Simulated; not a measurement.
# BaH2 (model cell, started as rutile): a soft mode frozen in, part 3 of 3

Wanted: the energy along a soft mode of BaH2 (model cell, started as rutile) and the structure at the end.

DFT PBEsol, scalar-relativistic, plane waves, PAW.

So far. Step 4 (The mode frozen in, largest atomic shift 0.45 Å): The run ends at a pressure of -0.94 GPa, with forces up to 0.31 eV/Å. Step 5 (Energy along the mode, all amplitudes (two of the runs …): The lowest of the steps tried is at 0.45 Å, 2.75 meV/atom below the parent; the bottom of the well need not coincide with a step. The relaxed cell has a = 4.002, c = 6.665 Å (conventional setting).

The structure was built from a prototype and need not be the compound's stable phase.

### Step 7. Modes of the new phase

A relaxed structure may still be a saddle point, so its zone-centre modes are computed. The response to a homogeneous field gives the Born charges and the dielectric tensor, and its change with displacement the Raman tensors.

input.yaml reads:

```yaml
crystal:
  lattice:
    - [6.664847197, -3.78462e-05, 0.0]
    - [-3.78462e-05, 4.0021267124, 0.0]
    - [0.0, 0.0, 4.001729957]
  atoms:
    - { symbol: Ba, position: [-0.0198736028, 0.1353947605, 0.0] }
    - { symbol: Ba, position: [0.5049768164, 0.6353868662, 0.5] }
    - { symbol: H, position: [0.3932409617, 0.1354037087, 0.0] }
    - { symbol: H, position: [0.7425468081, 0.6353913347, 0.0] }
    - { symbol: H, position: [0.7425563117, 0.135389581, 0.5] }
    - { symbol: H, position: [0.0918576084, 0.6353806476, 0.5] }
kpoints:
  mp_grid: { grid: [4, 4, 6] }
hamiltonian:
  xc: pbesol
scf:
  occupations: { method: fixed }
output:
  eigenvalues: true
phonons:
  method: dfpt
  dielectric: true
  rigid_motions: translations
  raman: true
```

Launch:

```bash
> dft run input.yaml --threads 8 --pin off --max-ram 14336MiB --backend cpu --events-out ev --progress --plain --runs-dir out
```

Numbers of over 12 decimals in the logs are rounded to 6 here.

Output:

```text
Warning: the atoms were moved onto the symmetric positions of the space group found under crystal.symmetry.tolerance 1.0e-5 (fractional; no operation is sought that the atoms, as they stand in a round, miss by more than twice it, and no atom is moved by as much as it), and the run uses the moved positions. Before a round's move an operation carried an atom to 2.20e-5 Å from where it should land, the largest such dist [...]
Warning: crystal.symmetry: narrowed to the stabiliser of the run's FFT grids — unitary ops 4 → 2. A phonons.method: dfpt run fills in the rows of the dynamical matrix that it does not solve by its symmetry operations, which is exact only for operations that map its FFT grids onto themselves: filled in by any other, the frequencies could depend on the order in which like atoms are typed, or, by more than the grids' own error, on where the crystal sits among the grids' points. Excluded: 2 operations. The run can therefore solve more perturbations, solve them on more k-points, or both, and cost more. [rest of the remark cut]
[...]
Crystal: 6 atoms, lattice volume = 106.740 Å³
Basis set: ecut = 420 eV, 2079 PW (Γ), exchange–correlation on 90×54×54 points (8 copies of the dense FFT grid, shifted against one another)
Bands: 18, of which v1, the nominal top of the filled ones, is band 12 counted from 1 (11 counted from 0)
Symmetry: 4 space group operations
k-points: 52 of 96 (irreducible under 1 space group operation, time reversal used)
[...]
SCF iter   1: F=—  HF=-11790.884839 eV  |F-HF|=—  |Δ(HF+E_count)|=         —  Δρ=6.69e-3  dr2=4.28e-2  ethr=1.77e-3  ⟨swp⟩=4.9  Hψ=4457  notcnv=0  defer=206
[...]
SCF iter   8: F=-11790.872058 eV  HF=-11790.872058 eV  |F-HF|=0.00e0  |Δ(HF+E_count)|=  5.58e-10  Δρ=1.18e-7  dr2=9.69e-12  ethr=1.00e-12  ⟨swp⟩=12.8  Hψ=7908  notcnv=0
SCF 1 converged in 8 iterations: F = -11790.872058 eV  dr2 = 9.69e-12
[...]
Bands: 13, of which v1, the nominal top of the filled ones, is band 12 counted from 1 (11 counted from 0)
k-points: 96 of 384 (irreducible under 2 space group operations, time reversal used)
[...]
Eigensolver: Dense (96 Hₖ)
SCF iter   1: F=—  HF=-11790.870838 eV  |F-HF|=—  |Δ(HF+E_count)|=         —  Δρ=1.66e-4  dr2=8.24e-6  ethr=1.00e-1
[...]
SCF iter   6: F=-11790.870844 eV  HF=-11790.870844 eV  |F-HF|=2.18e-11  |Δ(HF+E_count)|=  3.17e-10  Δρ=1.71e-7  dr2=4.46e-11  ethr=5.30e-12
SCF 1 converged in 6 iterations: F = -11790.870844 eV  dr2 = 4.46e-11
[...]
SCF converged after 8 iterations
Free energy (F): -11790.872058 eV
[...]
Internal energy: -11790.872058 eV  (E = F + TS)
E sigma→0 (E₀):  -11790.872058 eV
Fermi energy:    5.331450 eV
[...]
--- Band table (eV; the first three rows and the last of 52) ---
  k-point 0: bands = [... 8 lower, 1.7552, 3.5336, 4.3822, 5.3315, 8.7130, 9.7000, 9.7011, 9.9095, ... 2 higher]
  k-point 1: bands = [... 8 lower, 2.1526, 3.7728, 4.4556, 5.1149, 8.5043, 8.9664, 9.8848, 10.1731, ... 2 higher]
  k-point 2: bands = [... 8 lower, 3.0648, 4.0704, 4.5097, 4.6599, 7.8287, 8.8004, 10.3709, 10.4490, ... 2 higher]
  k-point 51: bands = [... 8 lower, 3.6724, 3.6724, 4.2670, 4.2670, 8.3193, 8.3193, 8.7037, 8.7037, ... 2 higher]
[...]
ASR residual: 7.583e-5 → 0.000e0 eV/Å²; symmetrization residual: 6.463e-7 eV/Å²
  The last average, over the group as it would stand without the narrowing to the FFT grids, took up to 3.461e-7 eV/Å² of the zone centre's force constants
  ASR residual per site (eV/Å²): 9.60e-6 9.41e-6 7.58e-5 2.71e-5 2.65e-5 7.52e-5
[...]
ε∞ (high-frequency dielectric tensor):
        4.585216     0.000031     0.000000
        0.000031     4.492238    -0.000000
        0.000000    -0.000000     4.492449
  ε⁰ (static dielectric tensor: ions relaxed, cell fixed):
        9.556485    -0.000773    -0.000000
       -0.000773    11.016171     0.000000
       -0.000000     0.000000    11.021435
  ε⁰ − ε∞ (ionic part):
        4.971268    -0.000805    -0.000000
       -0.000805     6.523933     0.000000
       -0.000000     0.000000     6.528986
[...]
Born effective charges Z* (e; rows j = field, columns β = displacement):
    site 0:
         2.08182   -0.00003   -0.00000
        -0.00001    2.04248    0.00000
        -0.00000    0.00000    2.04240
    site 1:
         2.08182   -0.00003   -0.00000
        -0.00001    2.04248    0.00000
        -0.00000   -0.00000    2.04240
    site 2:
        -1.06346    0.00011    0.00000
         0.00007   -1.08133    0.00000
         0.00000    0.00000   -1.08126
    site 3:
        -1.01836   -0.00007    0.00000
        -0.00006   -0.96115   -0.00000
         0.00000   -0.00000   -0.96114
    site 4:
        -1.01836   -0.00007    0.00000
        -0.00006   -0.96115   -0.00000
         0.00000   -0.00000   -0.96114
    site 5:
        -1.06346    0.00011    0.00000
         0.00007   -1.08133    0.00000
         0.00000    0.00000   -1.08126
  Z* charge neutrality: 1.995e-3 e pre-enforcement
[...]
optical modes at Γ without the LO–TO term, one row a degenerate level:
      ω (cm⁻¹)  modes    IR ((D/Å)²/amu)  static Raman (Å⁴/amu)  depolarisation
         80.77      1             0.0000                 0.7614           0.750
         80.79      1             0.0000                 0.7602           0.750
        130.82      1             0.0000                 6.3943           0.010
        461.74      1            53.7166                 0.0000               —
        461.82      1            53.6503                 0.0000               —
        524.64      1             0.0000                45.3689           0.750
        524.67      1             0.0000                45.5055           0.750
        595.73      1            80.9622                 0.0000               —
        688.36      1             0.0000               536.4543           0.178
        762.40      1            43.5633                 0.0000               —
        762.52      1            43.4888                 0.0000               —
        823.41      1             0.0000               873.3225           0.750
        829.97      1             0.0000               554.7895           0.750
        830.53      1             0.0000               554.6010           0.750
        977.32      1            19.7355                 0.0000               —
  optical modes at Γ + LO–TO along q̂ = [1.0000, 0.0000, 0.0000]:
      ω (cm⁻¹)  modes    IR ((D/Å)²/amu)  static Raman (Å⁴/amu)  depolarisation
         80.77      1             0.0000                 0.7614           0.750
         80.79      1             0.0000                 0.7602           0.750
        130.82      1             0.0000                 6.3943           0.010
        461.74      1            53.7166                 0.0000               —
        461.82      1            53.6503                 0.0000               —
        524.64      1             0.0000                45.3689           0.750
        524.67      1             0.0000                45.5055           0.750
        688.36      1             0.0000               536.4543           0.178
        762.40      1            43.5633                 0.0000               —
        762.52      1            43.4888                 0.0000               —
        795.81      1            42.6388                 0.0000               —
        823.41      1             0.0000               873.3225           0.750
        829.97      1             0.0000               554.7895           0.750
        830.53      1             0.0000               554.6010           0.750
       1056.20      1            58.0589                 0.0000               —
  optical modes at Γ + LO–TO along q̂ = [0.0000, 1.0000, 0.0000]:
      ω (cm⁻¹)  modes    IR ((D/Å)²/amu)  static Raman (Å⁴/amu)  depolarisation
         80.77      1             0.0000                 0.7614           0.750
         80.79      1             0.0000                 0.7602           0.750
        130.82      1             0.0000                 6.3943           0.010
        461.74      1            53.7166                 0.0000               —
        524.64      1             0.0000                45.3689           0.750
        524.67      1             0.0000                45.5055           0.750
        586.95      1            12.9846                 0.0000               —
        595.73      1            80.9621                 0.0000               —
        688.36      1             0.0000               536.4543           0.178
        762.52      1            43.4888                 0.0000               —
        823.41      1             0.0000               873.3225           0.750
        829.97      1             0.0000               554.7895           0.750
        830.53      1             0.0000               554.6010           0.750
        939.38      1            84.2290                 0.0000               —
        977.32      1            19.7355                 0.0000               —
  optical modes at Γ + LO–TO along q̂ = [0.0000, 0.0000, 1.0000]:
      ω (cm⁻¹)  modes    IR ((D/Å)²/amu)  static Raman (Å⁴/amu)  depolarisation
         80.77      1             0.0000                 0.7614           0.750
         80.79      1             0.0000                 0.7602           0.750
        130.82      1             0.0000                 6.3943           0.010
        461.82      1            53.6503                 0.0000               —
        524.64      1             0.0000                45.3689           0.750
        524.67      1             0.0000                45.5055           0.750
        587.10      1            13.0185                 0.0000               —
        595.73      1            80.9622                 0.0000               —
        688.36      1             0.0000               536.4543           0.178
        762.40      1            43.5633                 0.0000               —
        823.41      1             0.0000               873.3225           0.750
        829.97      1             0.0000               554.7895           0.750
        830.53      1             0.0000               554.6010           0.750
        939.31      1            84.1869                 0.0000               —
        977.32      1            19.7355                 0.0000               —
```

Wall time 2 min (8 threads of Arm Neoverse V2, shared host); peak memory 2.1 GiB.

Numbers from this step:

```
sum-rule residual before enforcement                    : 7.58e-5 eV/Å²
miss of the charge sum rule                             : 0.001995 e
estimated error of the dielectric tensor                : 0.01179
estimated error of the Born charges                     : 0.01093 e
highest optical mode at the zone centre (no LO-TO term) : 977.3 cm⁻¹
lowest optical zone-centre mode                         : 80.77 cm⁻¹
mean high-frequency dielectric constant                 : 4.523
largest Born charge (third of the trace)                : 2.056 e
mean static dielectric constant                         : 10.53
top of the zone-centre spectrum with the field          : 1056 cm⁻¹
```

Without the LO-TO term. Patterns of degenerate modes are one choice out of their space. The modes at Γ (shares of kinetic energy by element, %):

```
mode  frequency (cm⁻¹)  Ba %  H %
   1               0.0    99    1
   2               0.0    99    1
   3               0.0    99    1
   4              80.8   100    0
   5              80.8   100    0
   6             130.8   100    0
   7             461.7     1   99
   8             461.8     1   99
   9             524.6     0  100
  10             524.7     0  100
  11             595.7     1   99
  12             688.4     0  100
  13             762.4     1   99
  14             762.5     1   99
  15             823.4     0  100
  16             830.0     0  100
  17             830.5     0  100
  18             977.3     0  100
```

Displacements in mode 4 (80.8 cm⁻¹), the largest set to 1:
```
Ba1  0.00  0.00  1.00
Ba2  0.00  0.00 -1.00
H3   0.00  0.00 -0.46
H4   0.00  0.00 -0.57
H5   0.00  0.00  0.57
H6   0.00  0.00  0.46
```

Displacements in mode 17 (830.5 cm⁻¹), the largest set to 1:
```
Ba1  0.00  0.00  0.00
Ba2  0.00  0.00  0.00
H3   0.00  0.00  0.08
H4   0.00  0.00 -1.00
H5   0.00  0.00  1.00
H6   0.00  0.00 -0.08
```

Optical modes at the zone centre, without and with the macroscopic field of the longitudinal modes; each column is sorted by frequency, so a row need not hold one and the same mode. Modes with and without the field, by row:

```
rank among optical modes  no field (cm⁻¹)  q along (1, 0, 0) (cm⁻¹)  q along (0, 1, 0) (cm⁻¹)  q along (0, 0, 1) (cm⁻¹)
                       1             80.8                      80.8                      80.8                      80.8
                       2             80.8                      80.8                      80.8                      80.8
                       3            130.8                     130.8                     130.8                     130.8
                       4            461.7                     461.7                     461.7                     461.8
                       5            461.8                     461.8                     524.6                     524.6
                       6            524.6                     524.6                     524.7                     524.7
                       7            524.7                     524.7                       587                     587.1
                       8            595.7                     688.4                     595.7                     595.7
                       9            688.4                     762.4                     688.4                     688.4
                      10            762.4                     762.5                     762.5                     762.4
                      11            762.5                     795.8                     823.4                     823.4
                      12            823.4                     823.4                       830                       830
                      13              830                       830                     830.5                     830.5
                      14            830.5                     830.5                     939.4                     939.3
                      15            977.3                      1056                     977.3                     977.3
```

Born charge (rows field, columns displacement) (e), principal values of the symmetric part by kind of site:

```
atom  atoms with these values    low  middle   high   mean
 Ba1                        2   2.04    2.04   2.08   2.06
  H3                        2  -1.08   -1.08  -1.06  -1.08
  H4                        2  -1.02   -0.96  -0.96  -0.98
```

In full for H3:

```
-1.06  0.00  0.00
 0.00 -1.08  0.00
 0.00  0.00 -1.08
```

High-frequency dielectric tensor:

```
4.59 0.00 0.00
0.00 4.49 0.00
0.00 0.00 4.49
```

Static dielectric tensor (ions relaxed, fixed cell):

```
 9.56  0.00  0.00
 0.00 11.02  0.00
 0.00  0.00 11.02
```

Transverse modes. Lines of the infrared spectrum (strongest = 100):

```
position (cm⁻¹)  lines merged  relative intensity
             81             2                 0.0
            131             1                 0.0
            462             2                 100
            525             2                 0.0
            596             1                  75
            688             1                 0.0
            762             2                  81
            823             1                 0.0
            830             2                 0.0
            977             1                  18
```

Activity x (w_L - w)^4 (n + 1)/w, 532 nm, 300 K; modes without the macroscopic field alone. Raman lines, with heights relative to the strongest:

```
position (cm⁻¹)  lines merged  relative intensity
             81             2                 5.1
            131             1                 9.0
            462             2                 0.0
            525             2                  15
            596             1                 0.0
            688             1                  61
            762             2                 0.0
            823             1                  80
            830             2                 100
            977             1                 0.0
```

Before it was imposed, the acoustic sum rule was missed by 7.6e-5 eV/Å² and the charge sum rule by 0.0020 e. Small misses are needed for a sound result but don't prove that mesh and cutoff are converged. The lowest optical mode is real, 80.8 cm⁻¹.

The log warns of the k mesh: “the force constants stand on the 4×4×6 k-mesh, whose period is 13.59 times the interband length at k = (-0.5000, 0.2500, 0.3333), direct gap 3.226 eV, under 14: take them and everything formed from them as unconverged”.

### Step 8. Results

```json
{
  "unstable mode of the parent": "q = (0, 0, 0), 187i cm⁻¹",
  "depth at the lowest point sampled": "2.75 meV/atom",
  "largest atomic shift at that point": "0.45 Å",
  "space group reached (within 0.01 Å)": "P4/nmm",
  "energy gained over the parent (first relaxation, on the mesh of the frozen mode)": "182 meV/atom",
  "volume per atom, phase reached": "17.8 Å³",
  "gap on the k-mesh, phase reached": "2.35 eV",
  "lowest optical zone-centre mode, phase reached": "80.8 cm⁻¹",
  "highest optical mode at the zone centre (no LO-TO term), phase reached": "977 cm⁻¹"
}
```

Along this mode the structure falls into P4/nmm, 182 meV/atom below the parent. At the parent's cell the well is 2.751 meV/atom deep on the steps tried, with its lowest point at a shift of 0.45 Å. Relaxing atoms and cell changes the gain by +179.71 meV/atom against the lowest step (energies at zero smearing). Most of the total comes from this relaxation. The new phase has no imaginary mode at the zone centre of its cell; other wavevectors were not checked. Of the 4 patterns followed to their end from this parent, this one reaches the lowest energy. Each path keeps the symmetry of its pattern, so a lower phase may lie along a pattern not tried. With the field response the log warns that the k mesh is coarse for the force constants too, so the frequencies may not be converged. The q mesh is too sparse to interpolate, so only the solved wavevectors are given. The program warns that the interpolation holds no quadrupole term, so branches close to Γ can be off in this crystal. The volume moved by more than a tenth on the k mesh of the start, so the energy gain is rough. Spin-orbit coupling is left out, which can matter for the heavy elements here. The starting cell was built on a prototype and not taken from a measurement, so the phase need not exist.

[Logs are printed without paths, hosts, clocks, repeated set-up lines and the standing remarks that a program may print on its own settings, such as how far it seeks lower states.]

[Hosts, paths, dates, database ids (printed as entryN), source tags and the programs' standing remarks are cut or masked in the printed files.]
